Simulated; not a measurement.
**linear As chain under tension and compression**

Aim: how do moment and conductance of the linear As chain follow its length?

Calculated with an electronic-structure code; DFT PBE, plane waves, PAW; relaxation of a chain's period, in the first sound run; inputs show where later runs differ.

Most raw output is cut from this account.

**1. The starting structure**

The cell holds 1 atom: 1 As. Cell: a = 7.500 Å, b = 7.500 Å, c = 2.213 Å, α = 90.0°, β = 90.0°, γ = 90.0°. Vacuum lies along a and b. The structure's axis is c.

**2. Relaxation of atoms and period**

Band widths follow the bond lengths, so the chain is relaxed first. The atoms and the third cell vector are free; the box across stays fixed as vacuum. Moments are seeded so that a magnetic state can form if it lies lower. A Fermi-Dirac smearing is set since the result may be a metal. The pressure printed is a third of the stress's trace over the whole box, vacuum included; only the stress along the axis is relaxed.

input.yaml

```yaml
crystal:
  lattice:
    - [7.5, 0.0, 0.0]
    - [0.0, 7.5, 0.0]
    - [0.0, 0.0, 2.2134]
  atoms:
    - { symbol: As, position: [0.5, 0.5, 0.0], spin: 0.3 }
magnetization:
  spin_polarized: true
kpoints:
  mp_grid: { grid: [1, 1, 37] }
scf:
  occupations: { method: fermi_dirac, width: 0.05 }
hamiltonian:
  xc: pbe
relax:
  cell: { fix: [a, b, alpha, beta, gamma] }
  max_steps: 60
```

The run is started by

```sh
dft run input.yaml --threads 4 --pin off --max-ram 8192MiB --backend cpu --events-out ev --progress --plain --runs-dir out
```

Wall time 27 s (4 threads of AMD EPYC 7R43, shared host); peak memory 0.43 GiB.

The steps of the relaxation:

```csv
step,energy less that of the first step (eV),largest force component (eV/Å),pressure (GPa),volume (Å³)
1,0.0000,0.0000,1.86,124.50
2,-0.0880,0.0000,0.37,129.28
3,-0.0912,0.0000,0.19,130.20
4,-0.0918,0.0000,0.11,130.71
5,-0.0919,0.0000,0.09,130.90
6*,-0.0921,0.0000,0.09,130.90
```

Relaxation steps marked * repeat the geometry before them on a plane-wave basis chosen anew for their cell, so energy and pressure can jump there.

```csv
cell as run,before,after,change
c (Å),2.213,2.327,+5.1 %
```

Final coordinates:

```xyz
1
Lattice="7.5000 0.0000 0.0000 0.0000 7.5000 0.0000 0.0000 0.0000 2.3271" Properties=species:S:1:pos:R:3
As    3.7500    3.7500    0.0000
```

This step gave:

* energy at zero smearing: -4855.0280 eV
* cell length along the wire: 2.327 Å

The cell's length comes to 2.327 Å with no moment.

**3. The chain at a fixed length, period over the relaxed period 0.88, k-mesh 1×1×40**

This step: DFT PBE, plane waves, PAW; channels and complex bands of a perfect chain.

The period is set to 0.88 times the relaxed one: shorter bonds widen the bands.

The cell differs from the one that the last finished run ended in (c 2.327 → 2.048 Å).

input.yaml, the sections that differ from step 2:

```yaml
crystal:
  lattice:
    - [7.5, 0.0, 0.0]
    - [0.0, 7.5, 0.0]
    - [0.0, 0.0, 2.0478144673]
  atoms:
    - { symbol: As, position: [0.5, 0.5, 0.0], spin: 0.3 }
kpoints:
  mp_grid: { grid: [1, 1, 40] }
output:
  transmission:
    e_range: [-2, 2]
    de: 0.035
    kmesh: [1, 1]
    reduced_basis: true
    leads: [[0, 0]]
  stress: true
# magnetization, scf, hamiltonian: as in step 2
# relax: removed
```

Wall time 70 s (4 threads); peak memory 0.46 GiB.

Numbers from this step:

```
energy at zero smearing                                   : -4854.3418 eV
channels at the energy nearest the Fermi level, spin up   : 3
channels at the energy nearest the Fermi level, spin down : 3
conductance of the lead as this run defines it            : 3.000 G₀
band gap                                                  : 0 eV
```

Open channels of the lead against energy, zero at the Fermi level:

```csv
energy (eV),spin up,spin down
-2.000,3,3
-1.790,3,3
-1.615,3,3
-1.405,3,3
-1.195,3,3
-0.985,3,3
-0.810,3,3
-0.600,3,3
-0.390,3,3
-0.215,3,3
-0.005,3,3
0.205,3,3
0.415,3,3
0.590,3,3
0.800,3,3
1.010,3,3
1.185,3,3
1.395,3,3
1.605,3,3
1.815,3,3
```

At the computed energy nearest the Fermi level there are 3 spin-up and 3 spin-down channels, and the thermal average gives 3.00 G₀.

**4. At a set period, period over the relaxed period 0.92, k-mesh 1×1×38**

The period is set to 0.92 times the relaxed one: shorter bonds widen the bands.

The cell differs from the one that the last finished run ended in (c 2.048 → 2.141 Å).

input.yaml, as its differences from that of step 3:

```diff
@@ -4,3 +4,3 @@
     - [0.0, 7.5, 0.0]
-    - [0.0, 0.0, 2.0478144673]
+    - [0.0, 0.0, 2.1408969431]
   atoms:
@@ -10,3 +10,3 @@
 kpoints:
-  mp_grid: { grid: [1, 1, 40] }
+  mp_grid: { grid: [1, 1, 38] }
 scf:
```

It took 80 s on 4 threads; peak memory 0.43 GiB.

At the computed energy nearest the Fermi level there are 3 spin-up and 3 spin-down channels, and the thermal average gives 3.00 G₀.

**5. The chain at a fixed length, period over the relaxed period 0.96, k-mesh 1×1×36**

The period is set to 0.96 times the relaxed one: shorter bonds widen the bands.

The cell differs from the one that the last finished run ended in (c 2.141 → 2.234 Å).

input.yaml, as its differences from that of step 4:

```diff
@@ -4,3 +4,3 @@
     - [0.0, 7.5, 0.0]
-    - [0.0, 0.0, 2.1408969431]
+    - [0.0, 0.0, 2.2339794188]
   atoms:
@@ -10,3 +10,3 @@
 kpoints:
-  mp_grid: { grid: [1, 1, 38] }
+  mp_grid: { grid: [1, 1, 36] }
 scf:
```

The job ended after 67 s (4 threads; peak memory 0.43 GiB).

At the computed energy nearest the Fermi level there are 3 spin-up and 3 spin-down channels, and the thermal average gives 3.00 G₀.

**6. The chain at a fixed length, period over the relaxed period 1, k-mesh 1×1×35**

The period is set to 1.0 times the relaxed one, as the point of reference.

input.yaml, as its differences from that of step 5:

```diff
@@ -4,3 +4,3 @@
     - [0.0, 7.5, 0.0]
-    - [0.0, 0.0, 2.2339794188]
+    - [0.0, 0.0, 2.3270618946]
   atoms:
@@ -10,3 +10,3 @@
 kpoints:
-  mp_grid: { grid: [1, 1, 36] }
+  mp_grid: { grid: [1, 1, 35] }
 scf:
```

Wall time 58 s (4 threads); peak memory 0.45 GiB; 95 s of CPU time.

At the computed energy nearest the Fermi level there are 3 spin-up and 3 spin-down channels, and the thermal average gives 3.00 G₀.

**7. The chain at a fixed length, period over the relaxed period 1.04, k-mesh 1×1×34**

The period is set to 1.04 times the relaxed one: longer bonds narrow the bands.

The cell differs from the one that the last finished run ended in (c 2.327 → 2.420 Å).

input.yaml, as its differences from that of step 6:

```diff
@@ -4,3 +4,3 @@
     - [0.0, 7.5, 0.0]
-    - [0.0, 0.0, 2.3270618946]
+    - [0.0, 0.0, 2.4201443704]
   atoms:
@@ -10,3 +10,3 @@
 kpoints:
-  mp_grid: { grid: [1, 1, 35] }
+  mp_grid: { grid: [1, 1, 34] }
 scf:
```

Wall time 55 s (4 threads); peak memory 0.43 GiB; 92 s of CPU time.

At the computed energy nearest the Fermi level there are 3 spin-up and 3 spin-down channels, and the thermal average gives 3.00 G₀. The change of length costs 0.038 eV a cell and leaves no moment.

**8. The chain at a fixed length, period over the relaxed period 1.08, k-mesh 1×1×32**

The period is set to 1.08 times the relaxed one: longer bonds narrow the bands.

The cell differs from the one that the last finished run ended in (c 2.420 → 2.513 Å).

input.yaml, as its differences from that of step 7:

```diff
@@ -4,3 +4,3 @@
     - [0.0, 7.5, 0.0]
-    - [0.0, 0.0, 2.4201443704]
+    - [0.0, 0.0, 2.5132268462]
   atoms:
@@ -10,3 +10,3 @@
 kpoints:
-  mp_grid: { grid: [1, 1, 34] }
+  mp_grid: { grid: [1, 1, 32] }
 scf:
```

Wall time 75 s (4 threads); peak memory 0.45 GiB.

At the computed energy nearest the Fermi level there are 3 spin-up and 3 spin-down channels, and the thermal average gives 3.00 G₀. The change of length costs 0.150 eV a cell and leaves no moment.

**9. The chain at a fixed length, period over the relaxed period 1.13, k-mesh 1×1×31**

The period is set to 1.13 times the relaxed one: longer bonds narrow the bands.

The cell differs from the one that the last finished run ended in (c 2.513 → 2.630 Å).

input.yaml, as its differences from that of step 8:

```diff
@@ -4,3 +4,3 @@
     - [0.0, 7.5, 0.0]
-    - [0.0, 0.0, 2.5132268462]
+    - [0.0, 0.0, 2.6295799409]
   atoms:
@@ -10,3 +10,3 @@
 kpoints:
-  mp_grid: { grid: [1, 1, 32] }
+  mp_grid: { grid: [1, 1, 31] }
 scf:
```

Wall time 74 s (4 threads); peak memory 0.47 GiB.

At the computed energy nearest the Fermi level there are 3 spin-up and 3 spin-down channels, and the thermal average gives 3.00 G₀. The change of length costs 0.336 eV a cell and leaves no moment.

**10. At a set period, period over the relaxed period 1.2, k-mesh 1×1×29**

The period is set to 1.2 times the relaxed one: longer bonds narrow the bands.

The cell differs from the one that the last finished run ended in (c 2.630 → 2.792 Å).

input.yaml, as its differences from that of step 9:

```diff
@@ -4,3 +4,3 @@
     - [0.0, 7.5, 0.0]
-    - [0.0, 0.0, 2.6295799409]
+    - [0.0, 0.0, 2.7924742735]
   atoms:
@@ -10,3 +10,3 @@
 kpoints:
-  mp_grid: { grid: [1, 1, 31] }
+  mp_grid: { grid: [1, 1, 29] }
 scf:
```

Wall time 47 s (4 threads); peak memory 0.43 GiB.

At the computed energy nearest the Fermi level there are 3 spin-up and 3 spin-down channels, and the thermal average gives 3.00 G₀. The change of length costs 0.666 eV a cell and leaves no moment.

**11. At a set period, period over the relaxed period 1.3, k-mesh 1×1×27**

The period is set to 1.3 times the relaxed one: longer bonds narrow the bands.

The cell differs from the one that the last finished run ended in (c 2.792 → 3.025 Å).

input.yaml, as its differences from that of step 10:

```diff
@@ -4,3 +4,3 @@
     - [0.0, 7.5, 0.0]
-    - [0.0, 0.0, 2.7924742735]
+    - [0.0, 0.0, 3.025180463]
   atoms:
@@ -10,3 +10,3 @@
 kpoints:
-  mp_grid: { grid: [1, 1, 29] }
+  mp_grid: { grid: [1, 1, 27] }
 scf:
```

It took 48 s on 4 threads; peak memory 0.44 GiB.

Table of open channels of the lead by energy, zero at the Fermi level:

```csv
energy (eV),spin up,spin down
-2.00,1,1
-1.90,1,1
-1.79,1,1
-1.69,1,1
-1.58,1,1
-1.48,1,1
-1.37,1,1
-1.23,1,1
-1.12,1,1
-1.02,1,1
-0.92,1,1
-0.81,1,1
-0.70,3,3
-0.60,3,3
-0.49,3,3
-0.39,3,3
-0.28,3,3
-0.18,3,3
-0.07,3,3
-0.01,3,3
0.07,3,3
0.17,3,3
0.28,3,3
0.38,3,3
0.48,3,3
0.59,3,3
0.69,3,3
0.80,3,3
0.91,3,3
1.01,1,1
1.11,1,1
1.22,1,1
1.36,1,1
1.47,1,1
1.57,1,1
1.68,1,1
1.78,1,1
1.89,1,1
1.99,1,1
```

At the computed energy nearest the Fermi level there are 3 spin-up and 3 spin-down channels, and the thermal average gives 3.00 G₀. The change of length costs 1.164 eV a cell and leaves no moment.

**12. Comparing the runs**

Times are for 4 threads of AMD EPYC 7R43, shared host. The series side by side:

```csv
no.,period over the relaxed period,conductance of the lead as this run defines it (G₀),energy at zero smearing less the lowest (eV),time,memory (GiB)
1,0.88,3.000,0.6942,70 s,0.46
2,0.92,3.000,0.2665,80 s,0.43
3,0.96,3.000,0.06811,67 s,0.43
4,1,3.000,0,58 s,0.45
5,1.04,3.000,0.03766,55 s,0.43
6,1.08,3.000,0.1503,75 s,0.45
7,1.13,3.000,0.3364,74 s,0.47
8,1.2,3.000,0.6661,47 s,0.43
9,1.3,3.000,1.164,48 s,0.44
```

**13. The same system on other settings: output.transmission.temperature = 400.0**

This step: DFT PBE, plane waves, PAW; channels and complex bands of a perfect chain; changed: output.transmission.temperature = 400.0.

The atoms of the run at the relaxed period are kept and the input is varied, to see whether the result depends on it.

input.yaml, the sections that differ from step 11:

```yaml
crystal:
  lattice:
    - [7.5, 0.0, 0.0]
    - [0.0, 7.5, 0.0]
    - [0.0, 0.0, 2.3270618946]
  atoms:
    - { symbol: As, position: [0.5, 0.5, 0.0], spin: 0.3 }
kpoints:
  mp_grid: { grid: [1, 1, 35] }
output:
  transmission:
    e_range: [-2, 2]
    de: 0.035
    kmesh: [1, 1]
    reduced_basis: true
    leads: [[0, 0]]
    temperature: 400.0
  stress: true
# magnetization, scf, hamiltonian: as in step 11
```

It took 56 s on 4 threads; peak memory 0.45 GiB; 91 s of CPU time.

This step gave:

| Property | Result |
| --- | --- |
| energy at zero smearing | -4855.0360 eV |

Open channels of the lead against energy, zero at the Fermi level:

```csv
energy (eV),spin up,spin down
-2.000,3,3
-1.790,3,3
-1.615,3,3
-1.405,3,3
-1.195,3,3
-0.985,3,3
-0.810,3,3
-0.600,3,3
-0.390,3,3
-0.215,3,3
-0.005,3,3
0.205,3,3
0.415,3,3
0.590,3,3
0.800,3,3
1.010,3,3
1.185,3,3
1.395,3,3
1.605,3,3
1.815,3,3
```

It took 56 s against 58 s for the run it varies, and the conductance is 3.00 G₀ against 3.00 G₀.

The channels at the energy nearest the Fermi level, spin up, channels at the energy nearest the Fermi level, spin down and conductance of the lead as this run defines it stay within 0.2 % plus 0.001 of the run it varies.

Against step 6 (now other temperature), the conductance of the lead as this run defines it stays at 3.00 G₀. The starting moments have collapsed: the run ends non-magnetic.

**14. Results**

```json
{
  "relaxed cell length": "2.327 Å",
  "conductance at period × 0.88": "3.00 G₀",
  "conductance at period × 1.0": "3.00 G₀",
  "conductance at period × 1.13": "3.00 G₀",
  "conductance at period × 1.3": "3.00 G₀",
  "absolute moment at period × 0.88": "0 μB",
  "absolute moment at period × 1.0": "0 μB",
  "absolute moment at period × 1.3": "0 μB"
}
```

**Reading.** No moment survives at any length. Transport is coherent and elastic here: the atoms are frozen, so scattering by vibrations plays no part. The lead's cell of one atom keeps the chain straight and evenly spaced; a zigzag or dimerised form may lie lower.

[Logs are printed without paths, hosts, clocks, repeated set-up lines and the standing remarks that a program may print on its own settings, such as how far it seeks lower states.]

[Hosts, paths, dates, database ids (printed as entryN), source tags and the programs' standing remarks are cut or masked in the printed files.]
